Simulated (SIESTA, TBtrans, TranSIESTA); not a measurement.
## Transport through two Ir(100) faces with their outer planes 2.6 Å apart, first of a series

Aim: the trend of the conductance over a series that starts from two Ir(100) faces with their outer planes 2.6 Å apart. The current runs along the third cell vector; the first and last atoms are layers of the leads.

Calculated with SIESTA 5.4.2, TranSIESTA 5.4.2 and TBtrans 5.4.2; LDA, numerical atomic orbitals (SZP), PseudoDojo norm-conserving files converted to PSML; Green functions with half-infinite leads, in the first sound run; inputs show where later runs differ.

Report form: the programs' logs are mostly left out.

### 1. The starting structure

The cell holds 12 atoms: 12 Ir. Its edges and angles: a = 2.737 Å, b = 2.737 Å, c = 23.885 Å, α = 90.0°, β = 90.0°, γ = 90.0°. Regions: left electrode layer, 4 atoms (4 Ir); scattering region, 4 atoms (4 Ir); right electrode layer, 4 atoms (4 Ir). The structure's axis is c.

As a file:

```xyz
12
Lattice="2.7365 0.0000 0.0000 0.0000 2.7365 0.0000 0.0000 0.0000 23.8850" Properties=species:S:1:pos:R:3 pbc="T T T"
Ir    0.0000    0.0000    0.9675
Ir    1.3683    1.3683    2.9025
Ir    0.0000    0.0000    4.8375
Ir    1.3683    1.3683    6.7725
Ir    0.0000    0.0000    8.7075
Ir    1.3683    1.3683   10.6425
Ir    0.0000    0.0000   13.2425
Ir    1.3683    1.3683   15.1775
Ir    0.0000    0.0000   17.1125
Ir    1.3683    1.3683   19.0475
Ir    0.0000    0.0000   20.9825
Ir    1.3683    1.3683   22.9175
```

### 2. One principal layer of the lead

The half-infinite leads enter through self-energies, which come from the Hamiltonian of one bulk principal layer. This run also gives the lead's Fermi level, to which the junction is matched.

Input file ELEC.fdf:

```
SystemLabel ELEC
NumberOfAtoms 4
NumberOfSpecies 1
%block ChemicalSpeciesLabel
  1 77 Ir
%endblock ChemicalSpeciesLabel
LatticeConstant 1.0 Ang
%block LatticeVectors
  2.736503 0.000000 0.000000
  0.000000 2.736503 0.000000
  0.000000 0.000000 7.740000
%endblock LatticeVectors
AtomicCoordinatesFormat Ang
%block AtomicCoordinatesAndAtomicSpecies
  0.000000 0.000000 0.967500 1
  1.368252 1.368252 2.902500 1
  0.000000 0.000000 4.837500 1
  1.368252 1.368252 6.772500 1
%endblock AtomicCoordinatesAndAtomicSpecies
XC.Functional LDA
XC.Authors PW92
PAO.BasisSize SZP
PAO.EnergyShift 0.01 Ry
PAO.SplitNorm 0.15
Mesh.Cutoff 300 Ry
ElectronicTemperature 300 K
Spin non-polarized
MaxSCFIterations 200
SCF.MustConverge true
SCF.DM.Tolerance 0.0001
SCF.H.Tolerance 0.001 eV
SCF.Mixer.Method Pulay
SCF.Mixer.Weight 0.05
SCF.Mixer.History 10
WriteMullikenPop 1
%block kgrid.MonkhorstPack
  10 0 0 0.0
  0 10 0 0.0
  0 0 12 0.0
%endblock kgrid.MonkhorstPack
Diag.ParallelOverK true
TS.HS.Save true
TS.DE.Save true
```

Command:

```sh
OMP_NUM_THREADS=1 mpirun -n 4 siesta ELEC.fdf > s0.lead.out
```

Run time: 6.5 s. Hardware: 4 MPI ranks of Arm Neoverse V2, shared host; peak memory 0.64 GiB.

This step gave:

- free energy: -12505.1364 eV
- Fermi energy: -0.8396 eV
- orbitals: 52
- largest coupling past the next principal layer: 0 eV

SIESTA lists orbital radii in bohr. The longest on the lead's atoms, 5.78 bohr, is 3.06 Å, so two such orbitals overlap up to 6.12 Å; the nearest atoms of layers two apart are 9.87 Å apart. The projectors of the pseudopotentials let the Hamiltonian reach a little farther than the overlap.

A principal layer may touch only the next one. The stored Hamiltonian has no element past the next layer.

### 3. Self-consistent junction, 0 V, case gap 2.6 Å

This step: LDA, numerical atomic orbitals (SZP), PseudoDojo norm-conserving files converted to PSML; open system by non-equilibrium Green functions (TranSIESTA 5.4.2).

The scattering region is made self-consistent with the leads attached; the density comes from a contour in the complex plane, and the charge is free to flow in or out.

Input file DEV.fdf:

```
SystemLabel DEV
NumberOfAtoms 12
NumberOfSpecies 1
%block ChemicalSpeciesLabel
  1 77 Ir
%endblock ChemicalSpeciesLabel
LatticeConstant 1.0 Ang
%block LatticeVectors
  2.736503 0.000000 0.000000
  0.000000 2.736503 0.000000
  0.000000 0.000000 23.885000
%endblock LatticeVectors
AtomicCoordinatesFormat Ang
%block AtomicCoordinatesAndAtomicSpecies
  0.000000 0.000000 0.967500 1
  1.368252 1.368252 2.902500 1
  0.000000 0.000000 4.837500 1
  1.368252 1.368252 6.772500 1
  0.000000 0.000000 8.707500 1
  1.368252 1.368252 10.642500 1
  0.000000 0.000000 13.242500 1
  1.368252 1.368252 15.177500 1
  0.000000 0.000000 17.112500 1
  1.368252 1.368252 19.047500 1
  0.000000 0.000000 20.982500 1
  1.368252 1.368252 22.917500 1
%endblock AtomicCoordinatesAndAtomicSpecies
XC.Functional LDA
XC.Authors PW92
PAO.BasisSize SZP
PAO.EnergyShift 0.01 Ry
PAO.SplitNorm 0.15
Mesh.Cutoff 300 Ry
ElectronicTemperature 300 K
Spin non-polarized
MaxSCFIterations 200
SCF.MustConverge true
SCF.DM.Tolerance 0.002
SCF.H.Tolerance 0.03 eV
TS.SCF.DM.Tolerance 0.0001
TS.SCF.H.Tolerance 2.205e-04 Ry
SCF.Mixer.Method Pulay
SCF.Mixer.Weight 0.05
SCF.Mixer.History 10
WriteMullikenPop 1
%block kgrid.MonkhorstPack
  10 0 0 0.0
  0 10 0 0.0
  0 0 2 0.0
%endblock kgrid.MonkhorstPack
%block TS.Elecs
  Left
  Right
%endblock TS.Elecs
%block TS.Elec.Left
  HS ELEC.TSHS
  DM-init bulk
  chemical-potential Left
  semi-inf-direction -A3
  electrode-position 1
  bulk true
  Eta 0.0001 eV
  Out-of-core true
  tbt.Out-of-core false
%endblock TS.Elec.Left
%block TS.Elec.Right
  HS ELEC.TSHS
  DM-init bulk
  chemical-potential Right
  semi-inf-direction +A3
  electrode-position end -1
  bulk true
  Eta 0.0001 eV
  Out-of-core true
  tbt.Out-of-core false
%endblock TS.Elec.Right
%block TS.ChemPots
  Left
  Right
%endblock TS.ChemPots
%block TS.ChemPot.Left
  mu V/2
  contour.eq
    begin
      C-Left
      T-Left
    end
%endblock TS.ChemPot.Left
%block TS.Contour.C-Left
  part circle
  from -120.0 eV + V/2 to -10 kT + V/2
  points 40
  method g-legendre
%endblock TS.Contour.C-Left
%block TS.Contour.T-Left
  part tail
  from prev to inf
  points 10
  method g-fermi
%endblock TS.Contour.T-Left
%block TS.ChemPot.Right
  mu -V/2
  contour.eq
    begin
      C-Right
      T-Right
    end
%endblock TS.ChemPot.Right
%block TS.Contour.C-Right
  part circle
  from -120.0 eV - V/2 to -10 kT - V/2
  points 40
  method g-legendre
%endblock TS.Contour.C-Right
%block TS.Contour.T-Right
  part tail
  from prev to inf
  points 10
  method g-fermi
%endblock TS.Contour.T-Right
TS.Elecs.Neglect.Principal true
TS.Contours.Eq.Pole 2.5 eV
%block TS.Contours.nEq
  neq
%endblock TS.Contours.nEq
%block TS.Contour.nEq.neq
  part line
  from -|V|/2 - 5 kT to |V|/2 + 5 kT
  delta 0.02 eV
  method mid-rule
%endblock TS.Contour.nEq.neq
Diag.ParallelOverK true
SaveElectrostaticPotential true
DM.UseSaveDM true
SolutionMethod transiesta
TS.Voltage 0 eV
TS.SCF.dQ.Converge false
TS.Contours.nEq.Eta 0.005 eV
```

Command:

```sh
OMP_NUM_THREADS=1 mpirun -n 4 siesta DEV.fdf > s0.scf0.out
```

Wall time 40 s (4 MPI ranks); peak memory 0.74 GiB.

This step gave:

* orbitals: 156
* excess charge of the open region: -0.00244 e

The open region is not held to a fixed charge; it ends 0.0024 electron under neutrality, which is small.

### 4. T(E) at 0 V, case gap 2.6 Å

This step: LDA, numerical atomic orbitals (SZP), PseudoDojo norm-conserving files converted to PSML; open system by non-equilibrium Green functions (TBtrans 5.4.2).

T(E) comes from the Green function of the saved Hamiltonian with both leads attached, energy by energy.

Input file TBT.fdf:

```
TS.Voltage 0 eV
%block TBT.k
  18 0 0 0.0
  0 18 0 0.0
  0 0 1 0.0
%endblock TBT.k
%block TBT.Contour.line
  from -1.02 eV to 1.02 eV
  delta 0.04 eV
  method mid-rule
%endblock TBT.Contour.line
TBT.T.Bulk true
TBT.DOS.Gf true
TBT.T.Eig 0
TBT.Elecs.Eta 0.0001 eV
%include DEV.fdf
```

Command:

```sh
OMP_NUM_THREADS=1 mpirun -n 4 tbtrans TBT.fdf > s0.tbt0.out
```

Elapsed: 36 s, on 4 MPI ranks; peak memory 0.17 GiB.

This step gave:

```yaml
transmission_at_the_fermi_level: 1.189
open_channels_of_the_lead: 1.999
conductance: 1.196 G₀
conductance_per_area: 1.24e15 S/m²
```

One spin. The transmission by energy, zero at the Fermi level:

```csv
energy (eV),transmission
-1.000,0.771
-0.920,0.867
-0.880,0.879
-0.800,0.876
-0.720,0.895
-0.640,0.966
-0.600,0.983
-0.520,0.974
-0.440,0.925
-0.360,0.950
-0.320,0.971
-0.240,1.00
-0.160,1.04
-0.120,1.06
-0.040,1.17
0.000,1.19
0.040,1.24
0.120,1.29
0.160,1.34
0.200,1.35
0.240,1.31
0.320,1.28
0.360,1.26
0.440,1.33
0.520,1.31
0.600,1.22
0.640,1.30
0.720,1.35
0.800,1.22
0.880,1.12
0.920,1.06
1.000,0.944
```

At the mean Fermi level; k in fractions of b1, b2. Transmission by k, the first 40 of 164 rows:

```csv
k1,k2,weight,t
-0.4444,0,0.006173,0.5961
-0.3889,0,0.006173,0.5573
-0.3333,0,0.006173,1.439
-0.2778,0,0.006173,1.619
-0.2222,0,0.006173,1.791
-0.1667,0,0.006173,0.8264
-0.1111,0,0.006173,1.19
-0.05556,0,0.006173,1.826
0,0,0.003086,1.93
0.5,0,0.003086,0.6095
-0.4444,0.05556,0.006173,0.9202
-0.3889,0.05556,0.006173,0.7908
-0.3333,0.05556,0.006173,1.374
-0.2778,0.05556,0.006173,1.594
-0.2222,0.05556,0.006173,1.732
-0.1667,0.05556,0.006173,1.739
-0.1111,0.05556,0.006173,1.228
-0.05556,0.05556,0.006173,1.185
0,0.05556,0.006173,1.826
0.05556,0.05556,0.006173,1.185
0.1111,0.05556,0.006173,1.228
0.1667,0.05556,0.006173,1.739
0.2222,0.05556,0.006173,1.732
0.2778,0.05556,0.006173,1.594
0.3333,0.05556,0.006173,1.374
0.3889,0.05556,0.006173,0.7908
0.4444,0.05556,0.006173,0.9202
0.5,0.05556,0.006173,0.9487
-0.4444,0.1111,0.006173,1.382
-0.3889,0.1111,0.006173,0.9924
-0.3333,0.1111,0.006173,0.6085
-0.2778,0.1111,0.006173,1.471
-0.2222,0.1111,0.006173,1.537
-0.1667,0.1111,0.006173,1.575
-0.1111,0.1111,0.006173,0.5665
-0.05556,0.1111,0.006173,1.228
0,0.1111,0.006173,1.19
0.05556,0.1111,0.006173,1.228
0.1111,0.1111,0.006173,0.5665
0.1667,0.1111,0.006173,1.575
```

Mulliken DOS an atom, one spin over height of the atomic layer and energy from the Fermi level.

Ten even steps from '0' (0.33 states/eV) to '9' (3.97 states/eV), each cell a mean:
```
0000
1001
1111
1111
1111
1001
0000
0000
0000
0000
0110
9999
0000
0000
0000
0110
0000
0000
0000
0110
0110
0000
```
Columns: height of the atomic layer (Å) from 8.71 to 15.2 (not evenly spaced); rows upwards: energy from the Fermi level (eV) from -1 to 1.

One spin. The open channels of the lead by energy, zero at the Fermi level:

```csv
energy (eV),open channels of the lead
-1.000,1.73
-0.920,1.84
-0.880,1.85
-0.800,1.80
-0.720,1.95
-0.640,1.84
-0.600,1.88
-0.520,1.90
-0.440,1.80
-0.360,1.74
-0.320,1.76
-0.240,1.81
-0.160,1.74
-0.120,1.79
-0.040,1.95
0.000,2.00
0.040,2.10
0.120,2.17
0.160,2.29
0.240,2.16
0.320,2.06
0.360,2.07
0.440,2.33
0.520,2.38
0.600,2.29
0.640,2.37
0.720,2.44
0.800,2.18
0.880,1.89
0.920,1.74
1.000,1.52
```

One spin; device region. Density of states, device against energy, zero at the Fermi level; read off at these points:

energy (eV), density of states, device (states/eV) and a bar:
```
   -1.000        1.7 
   -0.920        1.8 
   -0.880        3.4 ##
   -0.800        3.0 #
   -0.720        2.0 
   -0.640        1.9 
   -0.600        1.9 
   -0.520        2.4 #
   -0.440        2.1 
   -0.360        1.8 
   -0.320        1.7 
   -0.240        1.9 
   -0.160        1.9 
   -0.120        1.7 
   -0.040       33.0 ##############################
    0.000        2.0 
    0.040        2.5 #
    0.120        2.3 #
    0.160        2.4 #
    0.240        2.2 
    0.320        2.1 
    0.360        3.3 ##
    0.440        2.8 #
    0.520        2.9 #
    0.600        3.4 ##
    0.640        3.3 ##
    0.720        3.5 ##
    0.800        3.5 ##
    0.880        2.6 #
    0.920        3.3 ##
    1.000        1.9
```

The conductance is 1.20 G0. By hand: With G0 = 2e²/h = 77.48 µS, G = 1.20 × 77.48 µS = 92.6 µS, a resistance of 10.8 kΩ a cell. Per area that is a resistance of 8.1e-4 Ω µm², or 0.328 fΩ m² once the contact resistance of the lead's 2.011 channels (thermal mean) is taken off.

### 5. Self-consistent junction, 0 V, case gap 3.1 Å

This step: LDA, numerical atomic orbitals (SZP), PseudoDojo norm-conserving files converted to PSML; open system by non-equilibrium Green functions (TranSIESTA 5.4.2).

Changed here: gap 3.1 Å.

DEV.fdf: that of step 3 with these lines changed.

```diff
@@ -10,3 +10,3 @@
   0.000000 2.736503 0.000000
-  0.000000 0.000000 23.885000
+  0.000000 0.000000 24.385000
 %endblock LatticeVectors
@@ -20,8 +20,8 @@
   1.368252 1.368252 10.642500 1
-  0.000000 0.000000 13.242500 1
-  1.368252 1.368252 15.177500 1
-  0.000000 0.000000 17.112500 1
-  1.368252 1.368252 19.047500 1
-  0.000000 0.000000 20.982500 1
-  1.368252 1.368252 22.917500 1
+  0.000000 0.000000 13.742500 1
+  1.368252 1.368252 15.677500 1
+  0.000000 0.000000 17.612500 1
+  1.368252 1.368252 19.547500 1
+  0.000000 0.000000 21.482500 1
+  1.368252 1.368252 23.417500 1
 %endblock AtomicCoordinatesAndAtomicSpecies
```

Command:

```sh
OMP_NUM_THREADS=1 mpirun -n 4 siesta DEV.fdf > s1.scf0.out
```

Run time: 47 s. Hardware: 4 MPI ranks; peak memory 0.74 GiB.

The open region is not held to a fixed charge; it ends 0.0034 electron under neutrality, which is small.

### 6. Transmission at zero bias, case gap 3.1 Å

This step: LDA, numerical atomic orbitals (SZP), PseudoDojo norm-conserving files converted to PSML; open system by non-equilibrium Green functions (TBtrans 5.4.2).

TBT.fdf is that of step 4.

Command:

```sh
OMP_NUM_THREADS=1 mpirun -n 4 tbtrans TBT.fdf > s1.tbt0.out
```

Wall time 37 s (4 MPI ranks); peak memory 0.17 GiB.

One spin. The transmission by energy, zero at the Fermi level:

```csv
energy (eV),transmission
-1.000,0.395
-0.920,0.455
-0.800,0.570
-0.720,0.546
-0.600,0.591
-0.520,0.591
-0.480,0.601
-0.440,0.597
-0.320,0.619
-0.240,0.659
-0.160,0.657
-0.040,0.743
0.000,0.765
0.040,0.813
0.160,0.885
0.200,0.920
0.240,0.909
0.320,0.868
0.440,0.855
0.520,0.872
0.600,0.805
0.720,0.836
0.800,0.716
0.920,0.690
1.000,0.632
```

The conductance is 0.771 G0, 0.64 times that of the case gap 2.6 Å. Per area that is a resistance of 0.00125 Ω µm², or 0.773 fΩ m² once the contact resistance of the lead's 2.011 channels (thermal mean) is taken off.

### 7. Self-consistent junction, 0 V, case gap 3.6 Å

This step: LDA, numerical atomic orbitals (SZP), PseudoDojo norm-conserving files converted to PSML; open system by non-equilibrium Green functions (TranSIESTA 5.4.2).

Changed here: gap 3.6 Å.

DEV.fdf: that of step 5 with these lines changed.

```diff
@@ -10,3 +10,3 @@
   0.000000 2.736503 0.000000
-  0.000000 0.000000 24.385000
+  0.000000 0.000000 24.885000
 %endblock LatticeVectors
@@ -20,8 +20,8 @@
   1.368252 1.368252 10.642500 1
-  0.000000 0.000000 13.742500 1
-  1.368252 1.368252 15.677500 1
-  0.000000 0.000000 17.612500 1
-  1.368252 1.368252 19.547500 1
-  0.000000 0.000000 21.482500 1
-  1.368252 1.368252 23.417500 1
+  0.000000 0.000000 14.242500 1
+  1.368252 1.368252 16.177500 1
+  0.000000 0.000000 18.112500 1
+  1.368252 1.368252 20.047500 1
+  0.000000 0.000000 21.982500 1
+  1.368252 1.368252 23.917500 1
 %endblock AtomicCoordinatesAndAtomicSpecies
```

Command:

```sh
OMP_NUM_THREADS=1 mpirun -n 4 siesta DEV.fdf > s2.scf0.out
```

The job ended after 47 s (4 MPI ranks; peak memory 0.74 GiB).

The open region is not held to a fixed charge; it ends 0.0038 electron under neutrality, which is small. The largest force on an atom between the electrode layers and over 3 Å from them is 1.2 eV/Å, so this geometry lies well off its minimum at this level.

### 8. T(E) at 0 V, case gap 3.6 Å

This step: LDA, numerical atomic orbitals (SZP), PseudoDojo norm-conserving files converted to PSML; open system by non-equilibrium Green functions (TBtrans 5.4.2).

TBT.fdf is that of step 6.

Command:

```sh
OMP_NUM_THREADS=1 mpirun -n 4 tbtrans TBT.fdf > s2.tbt0.out
```

It took 37 s on 4 MPI ranks; peak memory 0.18 GiB.

One spin. Table of transmission by energy, zero at the Fermi level:

energy (eV), transmission and a bar from the least value:
```
   -1.000      0.296 
   -0.920      0.384 ########
   -0.880      0.385 ########
   -0.800      0.409 ##########
   -0.720      0.379 ########
   -0.680      0.413 ###########
   -0.640      0.406 ##########
   -0.600      0.392 #########
   -0.520      0.385 ########
   -0.440      0.379 ########
   -0.360      0.465 ###############
   -0.320      0.471 ################
   -0.240      0.511 ####################
   -0.160      0.514 ####################
   -0.120      0.554 #######################
   -0.040      0.594 ###########################
    0.000      0.580 ##########################
    0.040      0.593 ###########################
    0.120      0.594 ###########################
    0.160      0.625 ##############################
    0.200      0.627 ##############################
    0.240      0.609 ############################
    0.320      0.598 ###########################
    0.360      0.564 ########################
    0.440      0.571 #########################
    0.520      0.569 #########################
    0.600      0.550 #######################
    0.640      0.496 ##################
    0.720      0.503 ###################
    0.800      0.451 ##############
    0.880      0.439 #############
    0.920      0.452 ##############
    1.000      0.420 ###########
```

The conductance is 0.586 G0, 0.49 times that of the case gap 2.6 Å. Per area that is a resistance of 0.00165 Ω µm², or 1.17 fΩ m² once the contact resistance of the lead's 2.011 channels (thermal mean) is taken off.

### 9. Self-consistent junction, 0 V, case gap 4.1 Å

This step: LDA, numerical atomic orbitals (SZP), PseudoDojo norm-conserving files converted to PSML; open system by non-equilibrium Green functions (TranSIESTA 5.4.2).

Changed here: gap 4.1 Å.

DEV.fdf: that of step 7 with these lines changed.

```diff
@@ -10,3 +10,3 @@
   0.000000 2.736503 0.000000
-  0.000000 0.000000 24.885000
+  0.000000 0.000000 25.385000
 %endblock LatticeVectors
@@ -20,8 +20,8 @@
   1.368252 1.368252 10.642500 1
-  0.000000 0.000000 14.242500 1
-  1.368252 1.368252 16.177500 1
-  0.000000 0.000000 18.112500 1
-  1.368252 1.368252 20.047500 1
-  0.000000 0.000000 21.982500 1
-  1.368252 1.368252 23.917500 1
+  0.000000 0.000000 14.742500 1
+  1.368252 1.368252 16.677500 1
+  0.000000 0.000000 18.612500 1
+  1.368252 1.368252 20.547500 1
+  0.000000 0.000000 22.482500 1
+  1.368252 1.368252 24.417500 1
 %endblock AtomicCoordinatesAndAtomicSpecies
```

Command:

```sh
OMP_NUM_THREADS=1 mpirun -n 4 siesta DEV.fdf > s3.scf0.out
```

Elapsed: 45 s, on 4 MPI ranks; peak memory 0.73 GiB.

The open region is not held to a fixed charge; it ends 0.0036 electron under neutrality, which is small. The largest force on an atom between the electrode layers and over 3 Å from them is 1.8 eV/Å, so this geometry lies well off its minimum at this level.

### 10. T(E) at 0 V, case gap 4.1 Å

This step: LDA, numerical atomic orbitals (SZP), PseudoDojo norm-conserving files converted to PSML; open system by non-equilibrium Green functions (TBtrans 5.4.2).

TBT.fdf is that of step 8.

Command:

```sh
OMP_NUM_THREADS=1 mpirun -n 4 tbtrans TBT.fdf > s3.tbt0.out
```

Wall time 36 s (4 MPI ranks); peak memory 0.19 GiB.

One spin. Transmission against energy, zero at the Fermi level:

```csv
energy (eV),transmission
-1.000,0.262
-0.920,0.286
-0.880,0.290
-0.800,0.317
-0.720,0.275
-0.640,0.308
-0.600,0.273
-0.520,0.311
-0.480,0.314
-0.440,0.299
-0.360,0.327
-0.320,0.328
-0.240,0.354
-0.160,0.378
-0.120,0.372
-0.040,0.369
0.000,0.348
0.040,0.384
0.120,0.323
0.160,0.324
0.240,0.303
0.320,0.310
0.360,0.290
0.440,0.293
0.520,0.274
0.600,0.273
0.640,0.251
0.720,0.258
0.800,0.230
0.880,0.231
0.920,0.240
1.000,0.228
```

The conductance is 0.362 G0, 0.30 times that of the case gap 2.6 Å. Per area that is a resistance of 0.00267 Ω µm², or 2.19 fΩ m² once the contact resistance of the lead's 2.011 channels (thermal mean) is taken off.

### 11. The junction at zero bias, case gap 4.6 Å

This step: LDA, numerical atomic orbitals (SZP), PseudoDojo norm-conserving files converted to PSML; open system by non-equilibrium Green functions (TranSIESTA 5.4.2).

Changed here: gap 4.6 Å.

DEV.fdf: that of step 9 with these lines changed.

```diff
@@ -10,3 +10,3 @@
   0.000000 2.736503 0.000000
-  0.000000 0.000000 25.385000
+  0.000000 0.000000 25.885000
 %endblock LatticeVectors
@@ -20,8 +20,8 @@
   1.368252 1.368252 10.642500 1
-  0.000000 0.000000 14.742500 1
-  1.368252 1.368252 16.677500 1
-  0.000000 0.000000 18.612500 1
-  1.368252 1.368252 20.547500 1
-  0.000000 0.000000 22.482500 1
-  1.368252 1.368252 24.417500 1
+  0.000000 0.000000 15.242500 1
+  1.368252 1.368252 17.177500 1
+  0.000000 0.000000 19.112500 1
+  1.368252 1.368252 21.047500 1
+  0.000000 0.000000 22.982500 1
+  1.368252 1.368252 24.917500 1
 %endblock AtomicCoordinatesAndAtomicSpecies
```

Command:

```sh
OMP_NUM_THREADS=1 mpirun -n 4 siesta DEV.fdf > s4.scf0.out
```

The job ended after 40 s (4 MPI ranks; peak memory 0.73 GiB).

The open region is not held to a fixed charge; it ends 0.0035 electron under neutrality, which is small. The largest force on an atom between the electrode layers and over 3 Å from them is 2.3 eV/Å, so this geometry lies well off its minimum at this level.

(Part 1 of 2 ends here.)

[Logs are printed without paths, hosts, clocks, repeated set-up lines and the standing remarks that a program may print on its own settings, such as how far it seeks lower states.]

[Hosts, paths, dates, database ids (printed as entryN), source tags and the programs' standing remarks are cut or masked in the printed files.]
